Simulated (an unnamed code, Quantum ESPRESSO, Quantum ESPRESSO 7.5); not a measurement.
# honeycomb AsSb, 1 layer in a field-effect set-up

Aim: where the induced charge goes and how the bands change when honeycomb AsSb, 1 layer is doped by a gate.

Calculated with Quantum ESPRESSO 7.5; plane-wave DFT, PBE, GBRV ultrasoft pseudopotentials (geometry by the unnamed code with PAW datasets; geometry under PBE).

**1. Set-up**

The cell holds 2 atoms: 1 Sb and 1 As. Its edges and angles: a = 3.860 Å, b = 3.860 Å, c = 23.520 Å, α = 90.0°, β = 90.0°, γ = 120.0°. It derives from AsSb. Vacuum lies along c.

This sheet is a model structure: its symmetry is held, and its stability is not tested here.

**2. Relaxation with the unnamed code**

A relaxation in the unnamed code fixes the structure of this slab for the runs on it.

The input, input.yaml:

```yaml
crystal:
  lattice:
    - [3.86, 0.0, 0.0]
    - [-1.93, 3.3428580586, 0.0]
    - [0.0, 0.0, 23.52]
  atoms:
    - { symbol: Sb, position: [0.6666666667, 0.3333333333, 0.4676870748] }
    - { symbol: As, position: [0.3333333333, 0.6666666667, 0.5323129252] }
kpoints:
  mp_grid: { grid: [12, 12, 1] }
hamiltonian:
  xc: pbe
scf:
  occupations: { method: fermi_dirac, width: 0.05 }
  convergence: { dr2_threshold: 1.0e-08 }
efield:
  axis: 3
  dipole_correction: true
  ramp_position: 0.97
  ramp_width: 0.04
relax:
  f_tol: 0.01
  cell: { fix: [c, alpha, beta] }
output:
  write_potential: true
  write_density: true
  volumetric_format: npy
```

On the command line:

```bash
$ dft run input.yaml --threads 4 --pin off --max-ram 8192MiB --backend cpu --events-out ev --progress --plain --runs-dir out
```

Numbers of over 12 decimals in the logs are rounded to 6 here.

The program printed:

```text
Warning: relax.cell: scf.convergence.dr2_threshold = 1e-8 eV is looser than the 2e-10 eV advised for a relaxation that steers and ends on the stress (1e-10 eV for each atom of the cell: 2). What an SCF threshold leaves in a stress goes as its square root, and in the free energy as the threshold itself, and one threshold admits the most on a small cell: [figures from the program's tests cut] Set scf.convergence.dr2_threshold to 2e-10 eV or tighter. The threshold is an SCF's pass mark: one that does not reach it within its budget of iterations ends unconverged, or closes short of it on a stop that the run arms, and scf.convergence.dr2_threshold's page says what that costs each kind of run
Engine: dft, aarch64-unknown-linux-gnu
Pseudopotentials: kind: paw
Pseudopotential: Sb, paw, valence charge 15, recommended cutoff 420 eV (normal), Sb.paw
Pseudopotential: As, paw, valence charge 15, recommended cutoff 420 eV (normal), As.paw
Functional definition: PBE
  parameter kappa = 0.804
  parameter beta = 0.066725
  exchange = pbe_x(kappa = kappa, mu = beta*pi^2/3)
  correlation = pbe_c(beta = beta)
Crystal: 2 atoms, lattice volume = 303.489 Å³
Basis set: ecut = 420 eV, 5983 PW (Γ), exchange–correlation on 54×54×320 points (8 copies of the dense FFT grid, shifted against one another)
Bands: 19, of which v1, the nominal top of the filled ones, is band 15 counted from 1 (14 counted from 0)
Symmetry: 6 space group operations
Space group: P3m1 (ITA 156), of the structure as read, at distance tolerance 6.7e-5 Å
k-points: 19 of 144 (time reversal used)
Non-local potential: Sb, projectors of the file, l = 0: 2, l = 1: 2, l = 2: 2, l = 3: 2
Non-local potential: As, projectors of the file, l = 0: 2, l = 1: 2, l = 2: 3, l = 3: 1
PAW form: soft (Blöchl's): semilocal exchange-correlation on the pseudo side does not see the compensation charge
PAW one-centre angular grid: Sb, 590 points (default); XC on 64 Gauss nodes
PAW one-centre angular grid: As, 590 points (default); XC on 64 Gauss nodes
Initial density: superposition of atomic densities (neutral atoms: chi_scale 0, normalization atom), corrected by the library's trained network
Initial wavefunctions: pseudopotential atomic-orbital guess
Functional: x = pbe(κ = 0.804, μ = 0.219515), c = pbe(β = 0.066725)
SCF iter   1: F=—  HF=-11340.541894 eV  |F-HF|=—  |Δ(HF+E_count)|=         —  Δρ=1.34e-3  dr2=4.89e-2  ethr=1.77e-3  p=-0.046 e·Å  D=-2.76e-2 V/Å  ΔV_dip=0.65 eV  dr2_dipole=8.66e-3  V_vac-E_F(+/−)=4.79/4.14 eV  ⟨swp⟩=8.3  Hψ=2226  notcnv=0
efield: sawtooth ramp at fractional position 0.9700 (set: `efield.ramp_position`, or a place that a band, a saddle search or an elastic batch's reference lends), width 0.0400; the density the first Hamiltonian is built on has a dipole p = -0.046 e·Å; the dipole correction subtracts the counter field D = -2.76e-2 V/Å, which shifts the + side's vacuum level by +0.65 eV against the − side's; the planar-averaged density in the ramp window peaks in size at 1.5e-6 e/Å³
preconditioner: auto → none  [insulator: Δε(μ)=1.442 eV  Ē_g=8.524 eV  σ=0.050 eV  W_gap=1.00  n_scr=12 (ndim 8)  ℏωp=6.7 eV  f_vac=0.760  D(μ)=0.00/eV (n_scr^D=0)  ε∞_Penn≈1.6]
SCF iter   2: F=—  HF=-11340.604249 eV  |F-HF|=—  |Δ(HF+E_count)|=   6.24e-2  Δρ=4.07e-3  dr2=5.13e-1  ethr=1.63e-4  p=0.039 e·Å  D=2.32e-2 V/Å  ΔV_dip=-0.55 eV  dr2_dipole=8.90e-2  V_vac-E_F(+/−)=4.22/4.76 eV  ⟨swp⟩=3.9  Hψ=877  notcnv=0
SCF iter   3: F=—  HF=-11340.537161 eV  |F-HF|=—  |Δ(HF+E_count)|=   6.71e-2  Δρ=3.41e-4  dr2=5.13e-4  ethr=1.63e-4  p=-0.026 e·Å  D=-1.54e-2 V/Å  ΔV_dip=0.36 eV  dr2_dipole=1.13e-5  V_vac-E_F(+/−)=4.61/4.25 eV  ⟨swp⟩=4.1  Hψ=985  notcnv=0
SCF iter   4: F=—  HF=-11340.537892 eV  |F-HF|=—  |Δ(HF+E_count)|=   7.30e-4  Δρ=2.54e-4  dr2=2.70e-4  ethr=1.71e-6  p=-0.025 e·Å  D=-1.50e-2 V/Å  ΔV_dip=0.35 eV  dr2_dipole=7.85e-6  V_vac-E_F(+/−)=4.57/4.22 eV  ⟨swp⟩=2.4  Hψ=773  notcnv=0
SCF iter   5: F=—  HF=-11340.537738 eV  |F-HF|=—  |Δ(HF+E_count)|=   1.54e-4  Δρ=7.23e-5  dr2=2.79e-5  ethr=8.99e-7  p=-0.025 e·Å  D=-1.49e-2 V/Å  ΔV_dip=0.35 eV  dr2_dipole=1.10e-6  V_vac-E_F(+/−)=4.57/4.22 eV  ⟨swp⟩=2.0  Hψ=643  notcnv=0
SCF iter   6: F=—  HF=-11340.537729 eV  |F-HF|=—  |Δ(HF+E_count)|=   8.72e-6  Δρ=3.56e-5  dr2=7.09e-6  ethr=9.30e-8  p=-0.025 e·Å  D=-1.50e-2 V/Å  ΔV_dip=0.35 eV  dr2_dipole=2.75e-7  V_vac-E_F(+/−)=4.58/4.22 eV  ⟨swp⟩=2.0  Hψ=551  notcnv=0
SCF iter   7: F=—  HF=-11340.537736 eV  |F-HF|=—  |Δ(HF+E_count)|=   6.41e-6  Δρ=1.03e-5  dr2=6.33e-7  ethr=2.36e-8  p=-0.025 e·Å  D=-1.50e-2 V/Å  ΔV_dip=0.35 eV  dr2_dipole=4.57e-8  V_vac-E_F(+/−)=4.58/4.22 eV  ⟨swp⟩=2.0  Hψ=551  notcnv=0
SCF iter   8: F=—  HF=-11340.537736 eV  |F-HF|=—  |Δ(HF+E_count)|=   1.24e-7  Δρ=2.39e-6  dr2=3.13e-8  ethr=2.11e-9  p=-0.025 e·Å  D=-1.50e-2 V/Å  ΔV_dip=0.35 eV  dr2_dipole=1.15e-9  V_vac-E_F(+/−)=4.58/4.22 eV  ⟨swp⟩=2.0  Hψ=550  notcnv=0
SCF iter   9: F=-11340.537736 eV  HF=-11340.537736 eV  |F-HF|=1.35e-9  |Δ(HF+E_count)|=   6.30e-9  Δρ=2.85e-7  dr2=3.22e-10  ethr=3.33e-11  p=-0.025 e·Å  D=-1.50e-2 V/Å  ΔV_dip=0.35 eV  dr2_dipole=9.29e-12  V_vac-E_F(+/−)=4.58/4.22 eV  ⟨swp⟩=9.1  Hψ=2121  notcnv=0
SCF 1 converged in 9 iterations: F = -11340.537736 eV  dr2 = 3.22e-10
  greatest PAW one-centre occupation: 0.999 electrons in one spin orbital (limit 2), on the As atom at site 1 (counted from 0), in its partial waves of l = 2
relax step   1: F+E_penalty+E_count = -11340.53773559 eV  Δ(F+E_penalty+E_count) = +0.000e0 eV  max|allowed force component| = 9.859e-2 eV/Å  Δτ_max = 0.0000 Å  P = -0.026 GPa  Ω = 303.489 Å³  fix = [c, alpha, beta]  reactions: c -0.079 GPa  (9 SCF iters, accepted)
Crystal: 2 atoms, lattice volume = 304.926 Å³
Basis set: ecut = 420 eV, 6007 PW (Γ), exchange–correlation on 54×54×320 points (8 copies of the dense FFT grid, shifted against one another)
Initial density: handed on by an earlier stage of this run
Initial wavefunctions: those handed on with the density
iter 1 solved again at ethr=7.08e-6 eV; its pass at ethr=3.10e-3 eV (dr2=2.13e-3 eV) is discarded
SCF iter   1: F=—  HF=-11340.534870 eV  |F-HF|=—  |Δ(HF+E_count)|=         —  Δρ=6.37e-4  dr2=2.12e-3  ethr=7.08e-6  p=-0.025 e·Å  D=-1.50e-2 V/Å  ΔV_dip=0.35 eV  dr2_dipole=1.69e-5  V_vac-E_F(+/−)=4.63/4.28 eV  ⟨swp⟩=2.8  Hψ=2296  notcnv=0
[...]
preconditioner: auto → none  [insulator: Δε(μ)=1.508 eV  Ē_g=8.598 eV  σ=0.050 eV  W_gap=1.00  n_scr=12 (ndim 8)  ℏωp=6.7 eV  f_vac=0.759  D(μ)=0.00/eV (n_scr^D=0)  ε∞_Penn≈1.6]
SCF iter   2: F=—  HF=-11340.538325 eV  |F-HF|=—  |Δ(HF+E_count)|=   3.08e-4  Δρ=2.64e-4  dr2=4.54e-4  ethr=3.70e-6  p=-0.027 e·Å  D=-1.60e-2 V/Å  ΔV_dip=0.38 eV  dr2_dipole=6.82e-5  V_vac-E_F(+/−)=4.62/4.24 eV  ⟨swp⟩=2.0  Hψ=513  notcnv=0
SCF iter   3: F=—  HF=-11340.538532 eV  |F-HF|=—  |Δ(HF+E_count)|=   2.07e-4  Δρ=2.68e-4  dr2=2.07e-3  ethr=1.51e-6  p=-0.021 e·Å  D=-1.25e-2 V/Å  ΔV_dip=0.29 eV  dr2_dipole=3.56e-4  V_vac-E_F(+/−)=4.58/4.29 eV  ⟨swp⟩=2.0  Hψ=513  notcnv=0  recentre
SCF iter   4: F=—  HF=-11340.538264 eV  |F-HF|=—  |Δ(HF+E_count)|=   2.68e-4  Δρ=1.12e-4  dr2=2.47e-5  ethr=1.51e-6  p=-0.025 e·Å  D=-1.51e-2 V/Å  ΔV_dip=0.35 eV  dr2_dipole=1.75e-6  V_vac-E_F(+/−)=4.61/4.25 eV  ⟨swp⟩=2.0  Hψ=404  notcnv=0
SCF iter   5: F=—  HF=-11340.538260 eV  |F-HF|=—  |Δ(HF+E_count)|=   4.17e-6  Δρ=1.84e-5  dr2=5.38e-7  ethr=8.22e-8  p=-0.025 e·Å  D=-1.49e-2 V/Å  ΔV_dip=0.35 eV  dr2_dipole=6.46e-10  V_vac-E_F(+/−)=4.61/4.26 eV  ⟨swp⟩=2.3  Hψ=469  notcnv=0
SCF iter   6: F=—  HF=-11340.538269 eV  |F-HF|=—  |Δ(HF+E_count)|=   9.31e-6  Δρ=3.33e-6  dr2=2.96e-8  ethr=1.79e-9  p=-0.025 e·Å  D=-1.48e-2 V/Å  ΔV_dip=0.35 eV  dr2_dipole=7.27e-10  V_vac-E_F(+/−)=4.61/4.26 eV  ⟨swp⟩=2.0  Hψ=646  notcnv=0
SCF iter   7: F=-11340.538269 eV  HF=-11340.538269 eV  |F-HF|=5.32e-9  |Δ(HF+E_count)|=   3.48e-8  Δρ=1.52e-6  dr2=4.37e-9  ethr=3.33e-11  p=-0.025 e·Å  D=-1.48e-2 V/Å  ΔV_dip=0.35 eV  dr2_dipole=5.36e-11  V_vac-E_F(+/−)=4.61/4.26 eV  ⟨swp⟩=9.1  Hψ=2503  notcnv=0
SCF 3 converged in 7 iterations: F = -11340.538269 eV  dr2 = 4.37e-9
relax step   3: F+E_penalty+E_count = -11340.53826939 eV  Δ(F+E_penalty+E_count) = -5.338e-4 eV  max|allowed force component| = 1.817e-3 eV/Å  Δτ_max = 0.0055 Å  P = +0.007 GPa  Ω = 304.144 Å³  energy of the carried Pulay correction = -2.103e-5 eV  fix = [c, alpha, beta]  reactions: c +0.001 GPa  (7 SCF iters, accepted)
Initial wavefunctions: pseudopotential atomic-orbital guess (no wavefunctions were taken with the density)
iter 1 solved again at ethr=8.27e-7 eV; its pass at ethr=3.10e-3 eV (dr2=2.48e-4 eV) is discarded
SCF iter   1: F=—  HF=-11340.538277 eV  |F-HF|=—  |Δ(HF+E_count)|=         —  Δρ=2.99e-6  dr2=8.30e-9  ethr=8.27e-7  p=-0.025 e·Å  D=-1.48e-2 V/Å  ΔV_dip=0.35 eV  dr2_dipole=1.11e-10  V_vac-E_F(+/−)=4.61/4.26 eV  ⟨swp⟩=3.0  Hψ=3103  notcnv=0
efield: sawtooth ramp at fractional position 0.9700 (set: `efield.ramp_position`, or a place that a band, a saddle search or an elastic batch's reference lends), width 0.0400; the density the first Hamiltonian is built on has a dipole p = -0.025 e·Å; the dipole correction subtracts the counter field D = -1.48e-2 V/Å, which shifts the + side's vacuum level by +0.35 eV against the − side's; the planar-averaged density in the ramp window peaks in size at 1.3e-7 e/Å³
eigensolver tolerance schedule: the retry pair's looser diagonalisation over-reported the residual by 29887.67 of it (diagonalisation noise at an unbounded share of the residual, at the tolerance the schedule requests for it); recorded, not acted on — ethr = c·dr2/N_el stays at c = 1.0e-1
preconditioner: auto → none  [insulator: Δε(μ)=1.501 eV  Ē_g=8.591 eV  σ=0.050 eV  W_gap=1.00  n_scr=12 (ndim 8)  ℏωp=6.7 eV  f_vac=0.760  D(μ)=0.00/eV (n_scr^D=0)  ε∞_Penn≈1.6]
SCF iter   2: F=—  HF=-11340.538288 eV  |F-HF|=—  |Δ(HF+E_count)|=   1.11e-5  Δρ=1.06e-6  dr2=1.77e-9  ethr=2.77e-11  p=-0.025 e·Å  D=-1.48e-2 V/Å  ΔV_dip=0.35 eV  dr2_dipole=2.44e-10  V_vac-E_F(+/−)=4.61/4.26 eV  ⟨swp⟩=10.2  Hψ=3185  notcnv=0
SCF iter   3: F=-11340.538292 eV  HF=-11340.538290 eV  |F-HF|=1.68e-6  |Δ(HF+E_count)|=   2.03e-6  Δρ=7.33e-7  dr2=6.11e-9  ethr=5.90e-12  p=-0.025 e·Å  D=-1.48e-2 V/Å  ΔV_dip=0.35 eV  dr2_dipole=1.02e-9  V_vac-E_F(+/−)=4.61/4.26 eV  ⟨swp⟩=6.7  Hψ=2219  notcnv=0
SCF 4 converged in 3 iterations: F = -11340.538292 eV  dr2 = 6.11e-9
relax step   4: F+E_penalty+E_count = -11340.53829197 eV  Δ(F+E_penalty+E_count) = -2.258e-5 eV  max|allowed force component| = 1.794e-3 eV/Å  Δτ_max = 0.0000 Å  P = +0.007 GPa  Ω = 304.144 Å³  fix = [c, alpha, beta]  reactions: c +0.001 GPa  stress off target by 1.05e-2 GPa on what of the cell is left free  SCF on the basis re-selected at this cell (its energy is not comparable with the rows above)  (3 SCF iters)
basis re-selected at this cell: Δ(F+E_penalty+E_count) = -2.258e-5 eV, ΔP = -0.000 GPa vs the last step (what re-selecting the basis moved, of the pressure what is left beyond the Pulay correction that the steps carried, after the strain that the cell walked since its last selection, with what the two solves' SCF thresholds leave and, on support functions, any second-order correction that the steps lacked; it is no m [...]
WARN: The output density's exchange-correlation potential varies sharply where the density is thin. Do not read a vacuum level from v_tot or v_xc, or from such a field of the output density. On a cell that repeats whose density bears no net charge and no dipole along the vacuum's axis use v_es (v_loc + v_h of the components); under efield.dipole_correction with no amplitude use v_es + v_field, which holds any externa [...]
SCF converged after 3 iterations
Free energy (F): -11340.538292 eV
Harris-Foulkes:  -11340.538290 eV  (|F-HF|=1.68e-6)
Internal energy: -11340.538292 eV  (E = F + TS)
E sigma→0 (E₀):  -11340.538292 eV
Entropy (-TS):   -0.000000 eV (-0.000 meV/atom)
Fermi energy:    -1.943947 eV
Dipole field:    D = -0.014872 V/Å  (p = -0.024996 e·Å, saw-weighted, corrected)
Work function:   Φ+ = 4.6060 eV   Φ− = 4.2562 eV
Levels:          The Fermi level and band energies are counted from a zero that moves with the ramp; work functions are not
--- Per-component energies (eV) ---
  E_band       = -760.967764
  E_kinetic    = 308.275169
  E_local      = -22011.285066  (includes V_loc(G=0)·N_el)
  E_nonlocal   = -308.606413
  E_hartree    = 10842.935385
  E_xc         = -216.681988
  E_vxc        = -173.986952  (∫ρ·V_xc dr)
  E_paw        = -6409.864637  (= ΣΔE_a)
  E_vpaw       = -261.339645  (= ΣTr[D̂ρ^β])
  E_aug_tail   = 0.000007  (compensation charges beyond the density's cutoff)
  E_efield     = 0.000186  (sawtooth field / dipole correction)
  E_vefield    = 0.105306  (∫n·V_field dr)
  E_ewald      = 6454.689065
  E_smearing   = -0.000000  (= −TS)
  E_closure    = -0.000000  (closes the sum)
  Σ components = -11340.538292   (vs F -11340.538292, Δ=0.00e0)
--- Forces (eV/Å), atoms counted from 1 ---
  atom   1  Sb    -0.00000000    -0.00000000    -0.00179080
  atom   2  As    -0.00000000     0.00000000     0.00179740
  max |Σ_I F_I| component: 6.59e-6 eV/Å
--- Stress (GPa, compression-positive) ---
        0.010452      -0.000000       0.000000
       -0.000000       0.010452      -0.000000
       -0.000000      -0.000000       0.001399
  P = ⅓ Tr σ = 0.0074 GPa (0.074 kbar)
--- Band table (eV; the first three rows and the last of 19) ---
  k-point 0: bands = [... 11 lower, -9.3441, -3.1871, -2.6662, -2.6662, -0.9202, 0.6504, 0.6504, 1.8658]
  k-point 1: bands = [... 11 lower, -9.3356, -3.4309, -3.1491, -2.8394, -0.3564, 0.4833, 0.8177, 1.9764]
  k-point 2: bands = [... 11 lower, -9.3474, -4.5738, -3.2320, -3.0751, -0.5571, 0.9621, 1.1467, 2.2798]
  k-point 18: bands = [... 11 lower, -11.0643, -6.4844, -4.6544, -4.3046, -0.8919, 1.0952, 1.7695, 4.7209]
--- Relaxed structure (3 steps of the walk, 2 accepted, 1 SCFs on fresh bases) ---
  F+E_penalty+E_count = -11340.53829197 eV   max|allowed force component| = 1.794e-3 eV/Å   (the final SCF, on the basis selected at the relaxed cell)
  cell:  # Å, volume = 304.1437 Å³
    - [3.864163, 0, 0]
    - [-1.932082, 3.346463, 0]
    - [0, 0, 23.52]
  atoms:
    - { symbol: Sb, position: [0.666667, 0.333333, 0.467921] }
    - { symbol: As, position: [0.333333, 0.666667, 0.532079] }
```

Run time: 8.1 s. Hardware: 4 threads of Arm Neoverse V2, shared host; peak memory 0.58 GiB; 31 s of CPU time.

Relaxation path:

```
step  energy less that of the first step (eV)  largest force component (eV/Å)  pressure (GPa)  volume (Å³)
   1                                   0.0000                          0.0986           -0.03       303.49
   2                                   0.0036                          0.2932            0.13       304.93
   3                                  -0.0005                          0.0018            0.01       304.14
  4*                                  -0.0006                          0.0018            0.01       304.14
```

Relaxation steps marked * repeat the geometry before them on a plane-wave basis chosen anew for their cell, so energy and pressure can jump there. Relaxation step 2 was tried and not accepted.

Forces are held to the 6 operations that the run works with; a distortion that breaks them can't arise in this run.

```
cell as run  before  after  change
      a (Å)   3.860  3.864  +0.1 %
      b (Å)   3.860  3.864  +0.1 %
```

Final coordinates:

```xyz
2
Lattice="3.8642 0.0000 0.0000 -1.9321 3.3465 0.0000 0.0000 0.0000 23.5200" Properties=species:S:1:pos:R:3
Sb    1.9321    1.1155   11.0055
As    0.0000    2.2310   12.5145
```

This step gave:

| Property | Result |
| --- | --- |
| free energy | -11340.5383 eV |
| Fermi energy | -1.944 eV |
| gap by band count | 1.501 eV |
| symmetry operations | 6 |
| dipole along the normal | -0.02500 e·Å |
| vacuum level at the upper face over a Fermi level inside the gap | 4.606 eV |
| vacuum level at the lower face over a Fermi level inside the gap | 4.256 eV |

(Part 1 of 8 ends here.)

[Logs are printed without paths, hosts, clocks, repeated set-up lines and the standing remarks that a program may print on its own settings, such as how far it seeks lower states.]

[Hosts, paths, dates, database ids (printed as entryN), source tags and the programs' standing remarks are cut or masked in the printed files.]

[Maps of the electrostatic potential energy from the unnamed code leave out the sawtooth potential of an applied field or a dipole correction, so their vacuum need not be flat; planar profiles and work functions include it.]
